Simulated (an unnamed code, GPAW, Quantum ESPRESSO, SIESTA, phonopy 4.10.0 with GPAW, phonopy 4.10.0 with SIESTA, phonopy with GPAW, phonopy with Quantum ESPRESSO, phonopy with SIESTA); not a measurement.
# MgInH3 (Pm-3m): modes at Γ in several programs, part 2 of 2

Wanted: relaxed cell and Γ modes of MgInH3 (Pm-3m), from more than one program.

Quantum ESPRESSO 7.5; DFT LDA, plane waves, GBRV ultrasoft pseudopotentials (first level; the others are named where they enter).

So far, highest optical zone-centre mode (no LO-TO term) (cm⁻¹): step 5 (from forces to phonons, Quantum ESPRESSO LDA (own cell)) 1328.

The structure was built from a prototype and need not be the compound's stable phase.

### Step 7. Forces on displaced atoms, GPAW LDA (own cell)

Level of this step: DFT LDA, scalar-relativistic, plane waves, GPAW PAW setups (GPAW).

Input file forces.py:

```python
import os
import numpy as np
from ase.io import read, write
from gpaw import GPAW, PW, FermiDirac
from glob import glob
from ase.parallel import parprint, world

def calculator(label):
    return GPAW(mode=PW(650), xc='LDA', kpts={'size': (10, 10, 10), 'gamma': True}, occupations=FermiDirac(0.1),
                convergence={'forces': 1e-4, 'density': 1e-7}, maxiter=200, txt=label + '.txt')

forces = []
for name in sorted(glob('POSCAR-*')):
    atoms = read(name, format='vasp')
    atoms.calc = calculator(name.replace('POSCAR', 'disp'))
    forces.append(atoms.get_forces())
    parprint(name, 'energy', round(atoms.get_potential_energy(), 6), 'eV  largest force', round(float(abs(forces[-1]).max()), 5), 'eV/A', flush=True)
if world.rank == 0:
    np.save('forces.npy', np.array(forces))
```

Input file POSCAR:

```
In Mg H 
 1.0000000000000000
     3.8724596000000000    0.0000000000000000    0.0000000000000000
     0.0000000000000000    3.8724596000000000    0.0000000000000000
     0.0000000000000000    0.0000000000000000    3.8724596000000000
 In  Mg  H  
   1   1   3
Direct
  0.0000000000000000  0.0000000000000000  0.0000000000000000
  0.5000000000000000  0.5000000000000000  0.5000000000000000
  0.5000000000000000  0.5000000000000000  0.0000000000000000
  0.5000000000000000  0.0000000000000000  0.5000000000000000
  0.0000000000000000  0.5000000000000000  0.5000000000000000
```

Input file displace.py:

```python
import phonopy
from phonopy.interface.calculator import read_crystal_structure, write_supercells_with_displacements

cell, info = read_crystal_structure('POSCAR', interface_mode='vasp')
ph = phonopy.Phonopy(cell, supercell_matrix=[1, 1, 1], primitive_matrix='P')
ph.generate_displacements(distance=0.01)
write_supercells_with_displacements('vasp', ph.supercell, ph.supercells_with_displacements)
ph.save('phonopy_disp.yaml')
print(len(ph.supercells_with_displacements), 'displaced supercells of', len(ph.supercell), 'atoms')
```

On the command line:

```bash
$ python displace.py
$ mpirun -n 4 gpaw python forces.py
```

Output:

```text
POSCAR-001 energy -15.291954 eV  largest force 0.01202 eV/A
POSCAR-002 energy -15.291703 eV  largest force 0.05319 eV/A
POSCAR-003 energy -15.291806 eV  largest force 0.04286 eV/A
```

Numbers from this step:

- net force left over, by displaced cell: 0, 0, 0 eV/Å

The largest force components lie between 0.012 and 0.053 eV/Å. The forces are taken at 650 eV, well under the cutoff of the relaxation, so they carry a larger basis error.

### Step 8. Force constants by phonopy, GPAW LDA (own cell)

Input file phonons.py:

```python
import numpy as np
import phonopy

ph = phonopy.load('phonopy_disp.yaml', produce_fc=False, is_nac=False)
f = np.load('forces.npy')
ph.forces = f - f.mean(axis=1, keepdims=True)
ph.produce_force_constants()
ph.symmetrize_force_constants()
ph.run_qpoints([[0, 0, 0]])
print('THz', np.round(ph.qpoints.frequencies[0], 3))
ph.set_irreps([0, 0, 0], degeneracy_tolerance=0.05)
ph.show_irreps()
```

On the command line:

```bash
$ python phonons.py
```

Output:

```text
THz [-6.304 -6.304 -6.304 -0.     0.     0.     6.832  6.832  6.832 14.041
 14.041 14.041 39.293 39.293 39.293]

-------------------------------
  Irreducible representations
-------------------------------
q-point: [0. 0. 0.]
Point group: m-3m
Point group at q-point: m-3m

Original rotation matrices:

     1         2         3         4         5         6
 --------  --------  --------  --------  --------  --------
  1  0  0  -1  0  0   0 -1  0   0  1  0  -1  0  0   1  0  0
  0  1  0   0 -1  0   1  0  0  -1  0  0   0 -1  0   0  1  0
  0  0  1   0  0 -1   0  0  1   0  0 -1   0  0  1   0  0 -1

     7         8         9        10        11        12
 --------  --------  --------  --------  --------  --------
  0  1  0   0 -1  0   1  0  0  -1  0  0   0 -1  0   0  1  0
 -1  0  0   1  0  0   0 -1  0   0  1  0  -1  0  0   1  0  0
  0  0  1   0  0 -1   0  0 -1   0  0  1   0  0 -1   0  0  1

    13        14        15        16        17        18
 --------  --------  --------  --------  --------  --------
 -1  0  0   1  0  0   0  1  0   0 -1  0   0  0  1   0  0 -1
  0  1  0   0 -1  0   1  0  0  -1  0  0   1  0  0  -1  0  0
  0  0 -1   0  0  1   0  0 -1   0  0  1   0  1  0   0 -1  0

    19        20        21        22        23        24
 --------  --------  --------  --------  --------  --------
  0  0  1   0  0 -1   0  0  1   0  0 -1   0  0  1   0  0 -1
  0 -1  0   0  1  0  -1  0  0   1  0  0   0  1  0   0 -1  0
  1  0  0  -1  0  0   0 -1  0   0  1  0  -1  0  0   1  0  0

    25        26        27        28        29        30
 --------  --------  --------  --------  --------  --------
  0  0 -1   0  0  1   0  0 -1   0  0  1   0  0 -1   0  0  1
  1  0  0  -1  0  0   0 -1  0   0  1  0  -1  0  0   1  0  0
  0 -1  0   0  1  0  -1  0  0   1  0  0   0  1  0   0 -1  0

    31        32        33        34        35        36
 --------  --------  --------  --------  --------  --------
  0  0 -1   0  0  1   0  1  0   0 -1  0   1  0  0  -1  0  0
[...]
37        38        39        40        41        42
 --------  --------  --------  --------  --------  --------
[...]
43        44        45        46        47        48
 --------  --------  --------  --------  --------  --------
[...]
Transformation matrix:

 1.000  0.000  0.000
 0.000  1.000  0.000
 0.000  0.000  1.000

Rotation matrices after transformation matrix:

     E         i        C4        S4       C4^2       sgh
 --------  --------  --------  --------  --------  --------
[...]
C4        S4       C4^2       sgh       C2        sgd
 --------  --------  --------  --------  --------  --------
[...]
C4^2       sgh       C2        sgd       C3        S6
 --------  --------  --------  --------  --------  --------
[...]
C2        sgd       C3        S6        C4        S4
 --------  --------  --------  --------  --------  --------
[...]
C3        S6        C2        sgd       C3        S6
 --------  --------  --------  --------  --------  --------
[...]
C4        S4        C3        S6        C4        S4
 --------  --------  --------  --------  --------  --------
[...]
0  1  0   0 -1  0   0  0  1   0  0 -1   0  0  1   0  0 -1
  1  0  0  -1  0  0   1  0  0  -1  0  0   0 -1  0   0  1  0

    C3        S6        C2        sgd       C3        S6
 --------  --------  --------  --------  --------  --------
  0 -1  0   0  1  0  -1  0  0   1  0  0   0 -1  0   0  1  0
  0  0  1   0  0 -1   0  0  1   0  0 -1   0  0 -1   0  0  1
 -1  0  0   1  0  0   0  1  0   0 -1  0   1  0  0  -1  0  0

    C2        sgd       C3        S6        C4        S4
 --------  --------  --------  --------  --------  --------
 -1  0  0   1  0  0   0  1  0   0 -1  0   1  0  0  -1  0  0
  0  0 -1   0  0  1   0  0 -1   0  0  1   0  0 -1   0  0  1
  0 -1  0   0  1  0  -1  0  0   1  0  0   0  1  0   0 -1  0

Character table:

  1 (  -6.304): T1u
    ( 3,   0.0) ( 3, 180.0) ( 1,   0.0) ( 1, 180.0) ( 1, 180.0) ( 1,   0.0)
    ( 1,   0.0) ( 1, 180.0) ( 1, 180.0) ( 1,   0.0) ( 1, 180.0) ( 1,   0.0)
    ( 1, 180.0) ( 1,   0.0) ( 1, 180.0) ( 1,   0.0) ( 0,   0.0) ( 0,   0.0)
    ( 1, 180.0) ( 1,   0.0) ( 0,   0.0) ( 0,   0.0) ( 1,   0.0) ( 1, 180.0)
    ( 0,   0.0) ( 0,   0.0) ( 1, 180.0) ( 1,   0.0) ( 0,   0.0) ( 0,   0.0)
    ( 1,   0.0) ( 1, 180.0) ( 0,   0.0) ( 0,   0.0) ( 1,   0.0) ( 1, 180.0)
    ( 0,   0.0) ( 0,   0.0) ( 1, 180.0) ( 1,   0.0) ( 0,   0.0) ( 0,   0.0)
    ( 1, 180.0) ( 1,   0.0) ( 0,   0.0) ( 0,   0.0) ( 1,   0.0) ( 1, 180.0)

  4 (  -0.000): T1u
    ( 3,   0.0) ( 3, 180.0) ( 1,   0.0) ( 1, 180.0) ( 1, 180.0) ( 1,   0.0)
    ( 1,   0.0) ( 1, 180.0) ( 1, 180.0) ( 1,   0.0) ( 1, 180.0) ( 1,   0.0)
    ( 1, 180.0) ( 1,   0.0) ( 1, 180.0) ( 1,   0.0) ( 0,   0.0) ( 0,   0.0)
    ( 1, 180.0) ( 1,   0.0) ( 0,   0.0) ( 0,   0.0) ( 1,   0.0) ( 1, 180.0)
    ( 0,   0.0) ( 0,   0.0) ( 1, 180.0) ( 1,   0.0) ( 0,   0.0) ( 0,   0.0)
    ( 1,   0.0) ( 1, 180.0) ( 0,   0.0) ( 0,   0.0) ( 1,   0.0) ( 1, 180.0)
    ( 0,   0.0) ( 0,   0.0) ( 1, 180.0) ( 1,   0.0) ( 0,   0.0) ( 0,   0.0)
    ( 1, 180.0) ( 1,   0.0) ( 0,   0.0) ( 0,   0.0) ( 1,   0.0) ( 1, 180.0)

  7 (   6.832): T1u
[...]
10 (  14.041): T2u
[...]
13 (  39.293): T1u
    ( 3,   0.0) ( 3, 180.0) ( 1,   0.0) ( 1, 180.0) ( 1, 180.0) ( 1,   0.0)
    ( 1,   0.0) ( 1, 180.0) ( 1, 180.0) ( 1,   0.0) ( 1, 180.0) ( 1,   0.0)
    ( 1, 180.0) ( 1,   0.0) ( 1, 180.0) ( 1,   0.0) ( 0,   0.0) ( 0,   0.0)
    ( 1, 180.0) ( 1,   0.0) ( 0,   0.0) ( 0,   0.0) ( 1,   0.0) ( 1, 180.0)
    ( 0,   0.0) ( 0,   0.0) ( 1, 180.0) ( 1,   0.0) ( 0,   0.0) ( 0,   0.0)
    ( 1,   0.0) ( 1, 180.0) ( 0,   0.0) ( 0,   0.0) ( 1,   0.0) ( 1, 180.0)
    ( 0,   0.0) ( 0,   0.0) ( 1, 180.0) ( 1,   0.0) ( 0,   0.0) ( 0,   0.0)
    ( 1, 180.0) ( 1,   0.0) ( 0,   0.0) ( 0,   0.0) ( 1,   0.0) ( 1, 180.0)
```

Worked out from the results:

```yaml
highest_optical_zone_centre_mode_no_lo_to_term: 1311 cm⁻¹
lowest_optical_zone_centre_mode: -210.3 cm⁻¹
```

No LO-TO term; unit eigenvectors of the mass-weighted matrix. Modes at Γ, with each element's share of the kinetic energy (negative means imaginary):

```tsv
mode	frequency (cm⁻¹)	symmetry	In %	Mg %	H %
1	-210.3	T1u	10	15	75
2	-210.3	T1u	10	15	75
3	-210.3	T1u	10	15	75
4	0.0	T1u	81	17	2
5	0.0	T1u	81	17	2
6	0.0	T1u	81	17	2
7	227.9	T1u	10	66	25
8	227.9	T1u	10	66	25
9	227.9	T1u	10	66	25
10	468.4	T2u	0	0	100
11	468.4	T2u	0	0	100
12	468.4	T2u	0	0	100
13	1310.7	T1u	0	2	98
14	1310.7	T1u	0	2	98
15	1310.7	T1u	0	2	98
```

The highest optical mode goes from 1328 cm⁻¹ in the first level to 1311 cm⁻¹, in a cell 0.9 % larger, which alone would push it that way.

### Step 9. The two compared: Quantum ESPRESSO LDA GBRV ultrasoft 45 (own cell) and GPAW LDA 650 (own cell)

Both runs label their modes, so like is set beside like.

Numbers from this step:

```yaml
root_mean_square_difference: 9.18 cm⁻¹
largest_difference: 17.63 cm⁻¹
```

Optical modes, paired by symmetry label. Frequencies side by side, by row:

```tsv
q (reciprocal lattice)	mode	Quantum ESPRESSO LDA GBRV ultrasoft 45 (own cell) (cm⁻¹)	GPAW LDA 650 (own cell) (cm⁻¹)
0 0 0	1	-206.1	-210.3
0 0 0	2	-206.1	-210.3
0 0 0	3	-206.1	-210.3
0 0 0	7	228.3	227.9
0 0 0	8	228.3	227.9
0 0 0	9	228.3	227.9
0 0 0	10	471.3	468.4
0 0 0	11	471.3	468.4
0 0 0	12	471.3	468.4
0 0 0	13	1328	1311
0 0 0	14	1328	1311
0 0 0	15	1328	1311
```

The largest difference on the solved modes is 17.6 cm⁻¹, 1.3 % of the first level's highest frequency, on a mode that goes from 1328 to 1311 cm⁻¹.

### Step 10. Forces on displaced atoms, SIESTA LDA TZP

Strictly confined atomic orbitals (TZP) keep the basis small; forces then carry an error of the basis and a ripple from the real-space grid.

This step: DFT LDA, numerical atomic orbitals (TZP), PseudoDojo norm-conserving pseudopotentials converted to PSML (SIESTA 5.4.2).

Input file forces.py:

```python
import os
import numpy as np
from ase.io import read, write
from ase.units import Rydberg
from ase.calculators.siesta import Siesta
from ase.calculators.siesta.parameters import Species
from glob import glob

def calculator(label):
    return Siesta(label='siesta', directory=label, command='mpirun -n 4 siesta < PREFIX.fdf > PREFIX.out', xc='PW92', basis_set='TZP',
                  energy_shift=0.005 * Rydberg, mesh_cutoff=800 * Rydberg, spin='non-polarized', pseudo_path=os.path.abspath('pseudo'), symlink_pseudos=True,
                  species=[Species(symbol=e, basis_set='TZP', pseudopotential=e + '.psml') for e in ['In', 'Mg', 'H']],
                  fdf_arguments={'kgrid.MonkhorstPack': ['10 0 0 0.0', '0 10 0 0.0', '0 0 10 0.0'], 'SCF.DM.Tolerance': 1e-6, 'MaxSCFIterations': 200, 'SCF.MustConverge': True,
                                 'ElectronicTemperature': '0.1 eV', 'SCF.Mixer.Weight': 0.2, 'SCF.Mixer.History': 8, 'Diag.ParallelOverK': True,
                                 'Grid.CellSampling': ['0.5 0.5 0.0', '0.5 0.0 0.5', '0.0 0.5 0.5']})

forces = []
for name in sorted(glob('POSCAR-*')):
    atoms = read(name, format='vasp')
    atoms.calc = calculator(name.replace('POSCAR', 'disp'))
    forces.append(atoms.get_forces())
    print(name, 'energy', round(atoms.get_potential_energy(), 6), 'eV  largest force', round(float(abs(forces[-1]).max()), 5), 'eV/A', flush=True)
np.save('forces.npy', np.array(forces))
```

Input file POSCAR:

```
In Mg H 
 1.0000000000000000
     3.8612687999999986    0.0000000000000000    0.0000000000000000
     0.0000000000000000    3.8612687999999986    0.0000000000000000
     0.0000000000000000    0.0000000000000000    3.8612687999999986
 In  Mg  H  
   1   1   3
Direct
  0.0000000000000000  0.0000000000000000  0.0000000000000000
  0.4999999999999999  0.4999999999999999  0.4999999999999999
  0.4999999999999999  0.4999999999999999  0.0000000000000000
  0.4999999999999999  0.0000000000000000  0.4999999999999999
  0.0000000000000000  0.4999999999999999  0.4999999999999999
```

displace.py is that of step 7.

On the command line:

```bash
$ python displace.py
$ python forces.py
```

Output:

```text
POSCAR-001 energy -3460.874417 eV  largest force 0.01489 eV/A
POSCAR-002 energy -3460.874177 eV  largest force 0.05413 eV/A
POSCAR-003 energy -3460.874279 eV  largest force 0.04504 eV/A
```

Worked out from the results:

- net force left over, by displaced cell: 2.20e-4, 8.00e-5, 1.70e-4 eV/Å

The largest force components lie between 0.015 and 0.054 eV/Å.

### Step 11. From forces to phonons, SIESTA LDA TZP

phonons.py is that of step 8.

On the command line:

```bash
$ python phonons.py
```

Output:

```text
THz [-7.926 -7.926 -7.926 -0.    -0.     0.     6.016  6.016  6.016 13.325
 13.325 13.325 40.261 40.261 40.261]

-------------------------------
  Irreducible representations
-------------------------------
q-point: [0. 0. 0.]
Point group: m-3m
Point group at q-point: m-3m

Original rotation matrices:

     1         2         3         4         5         6
 --------  --------  --------  --------  --------  --------
  1  0  0  -1  0  0   0 -1  0   0  1  0  -1  0  0   1  0  0
  0  1  0   0 -1  0   1  0  0  -1  0  0   0 -1  0   0  1  0
  0  0  1   0  0 -1   0  0  1   0  0 -1   0  0  1   0  0 -1

     7         8         9        10        11        12
 --------  --------  --------  --------  --------  --------
[...]
13        14        15        16        17        18
 --------  --------  --------  --------  --------  --------
[...]
37        38        39        40        41        42
[...]
43        44        45        46        47        48
[...]
Transformation matrix:

 1.000  0.000  0.000
 0.000  1.000  0.000
[...]
C2        sgd       C3        S6        C4        S4
[...]
C3        S6        C2        sgd       C3        S6
[...]
C4        S4        C3        S6        C4        S4
[...]
C3        S6        C2        sgd       C3        S6
 --------  --------  --------  --------  --------  --------
[...]
C2        sgd       C3        S6        C4        S4
 --------  --------  --------  --------  --------  --------
[...]
0  0 -1   0  0  1   0  0 -1   0  0  1   0  0 -1   0  0  1
  0 -1  0   0  1  0  -1  0  0   1  0  0   0  1  0   0 -1  0

Character table:

  1 (  -7.926): T1u
    ( 3,   0.0) ( 3, 180.0) ( 1,   0.0) ( 1, 180.0) ( 1, 180.0) ( 1,   0.0)
    ( 1,   0.0) ( 1, 180.0) ( 1, 180.0) ( 1,   0.0) ( 1, 180.0) ( 1,   0.0)
    ( 1, 180.0) ( 1,   0.0) ( 1, 180.0) ( 1,   0.0) ( 0,   0.0) ( 0,   0.0)
[...]
4 (  -0.000): T1u
[...]
7 (   6.016): T1u
[...]
10 (  13.325): T2u
[...]
13 (  40.261): T1u
[...]
( 0,   0.0) ( 0,   0.0) ( 1, 180.0) ( 1,   0.0) ( 0,   0.0) ( 0,   0.0)
    ( 1, 180.0) ( 1,   0.0) ( 0,   0.0) ( 0,   0.0) ( 1,   0.0) ( 1, 180.0)
```

Worked out from the results:

```
highest optical zone-centre mode (no LO-TO term) : 1343 cm⁻¹
lowest optical zone-centre mode                  : -264.4 cm⁻¹
```

No LO-TO term; unit eigenvectors of the mass-weighted matrix. Modes at Γ, with each element's share of the kinetic energy (negative means imaginary):

```tsv
mode	frequency (cm⁻¹)	symmetry	In %	Mg %	H %
1	-264.4	T1u	6	5	90
2	-264.4	T1u	6	5	90
3	-264.4	T1u	6	5	90
4	0.0	T1u	81	17	2
5	0.0	T1u	81	17	2
6	0.0	T1u	81	17	2
7	200.7	T1u	14	77	10
8	200.7	T1u	14	77	10
9	200.7	T1u	14	77	10
10	444.5	T2u	0	0	100
11	444.5	T2u	0	0	100
12	444.5	T2u	0	0	100
13	1343.0	T1u	0	2	98
14	1343.0	T1u	0	2	98
15	1343.0	T1u	0	2	98
```

The highest optical mode goes from 1328 cm⁻¹ in the first level to 1343 cm⁻¹ in the same cell.

### Step 12. The two compared: Quantum ESPRESSO LDA GBRV ultrasoft 45 (own cell) and SIESTA LDA TZP

Worked out from the results:

```
root-mean-square difference : 35.68 cm⁻¹
largest difference          : 58.28 cm⁻¹
```

Optical modes, paired by symmetry label. Frequencies side by side, by row:

```tsv
q (reciprocal lattice)	mode	Quantum ESPRESSO LDA GBRV ultrasoft 45 (own cell) (cm⁻¹)	SIESTA LDA TZP (cm⁻¹)
0 0 0	1	-206.1	-264.4
0 0 0	2	-206.1	-264.4
0 0 0	3	-206.1	-264.4
0 0 0	7	228.3	200.7
0 0 0	8	228.3	200.7
0 0 0	9	228.3	200.7
0 0 0	10	471.3	444.5
0 0 0	11	471.3	444.5
0 0 0	12	471.3	444.5
0 0 0	13	1328	1343
0 0 0	14	1328	1343
0 0 0	15	1328	1343
```

The largest difference on the solved modes is 58.3 cm⁻¹, 4.4 % of the first level's highest frequency, on a mode that goes from 206i to 264i cm⁻¹.

### Step 13. All levels side by side

Results are set side by side.

Optical modes at the zone centre, no LO-TO term. Levels:

```tsv
level	volume (Å³/atom)	highest (cm⁻¹)	median (cm⁻¹)	lowest optical (cm⁻¹)	imaginary modes
Quantum ESPRESSO LDA GBRV ultrasoft 45 (own cell)	11.51	1328	349.8	-206.1	3
GPAW LDA 650 (own cell)	11.61	1311	348.1	-210.3	3
SIESTA LDA TZP	11.51	1343	322.6	-264.4	3
```

The highest mode spans 1310.7 to 1343.0 cm⁻¹ over the rows.

### Step 14. What came out

- space group after relaxation: Pm-3m
- highest and lowest optical mode, Quantum ESPRESSO LDA GBRV ultrasoft 45 (own cell): 1328 and -206 cm⁻¹
- highest and lowest optical mode, GPAW LDA 650 (own cell): 1311 and -210 cm⁻¹
- highest and lowest optical mode, SIESTA LDA TZP: 1343 and -264 cm⁻¹
- highest optical zone-centre mode (no LO-TO term) (first level): 1328 cm⁻¹

In words: With Quantum ESPRESSO LDA the optical modes of MgInH3 at the zone centre run from 206i to 1328 cm⁻¹, so the structure is a saddle point at this level. Without the LO-TO term the highest polar mode is the transverse one. In the first level's cell, SIESTA LDA TZP misses Quantum ESPRESSO LDA GBRV ultrasoft 45 by 2.7 % of its highest frequency (root mean square). Each in its own relaxed cell, GPAW LDA 650 misses Quantum ESPRESSO LDA GBRV ultrasoft 45 by 0.69 % of its highest frequency (root mean square). GPAW LDA 650 (own cell) and SIESTA LDA TZP stand 2.7 % apart by the same measure. Imaginary modes count as negative numbers here; near zero a small change of the force constants moves a frequency far, so these shares overstate differences in soft modes and another measure could rank the levels otherwise. Every level has imaginary modes at the zone centre, so this structure is a saddle point. No LO-TO term was added to the displaced-cell results, so polar modes near Γ lack their splitting. These are harmonic frequencies at zero temperature: anharmonic shifts and linewidths and thermal expansion are left out. The unnamed code's run uses PAW files made for PBE under another functional. The structure is a hypothetical one, built on a prototype. The electrons are smeared by 0.1 eV in the forces, which acts like an electron temperature; in a metal or semimetal, modes can move by several per cent with it and with the k mesh.

[Host names and launcher messages were left out of these logs when they were recorded.]

[Logs are printed without paths, hosts, clocks, repeated set-up lines and the standing remarks that a program may print on its own settings, such as how far it seeks lower states.]

[Hosts, paths, dates, database ids (printed as entryN), source tags and the programs' standing remarks are cut or masked in the printed files.]
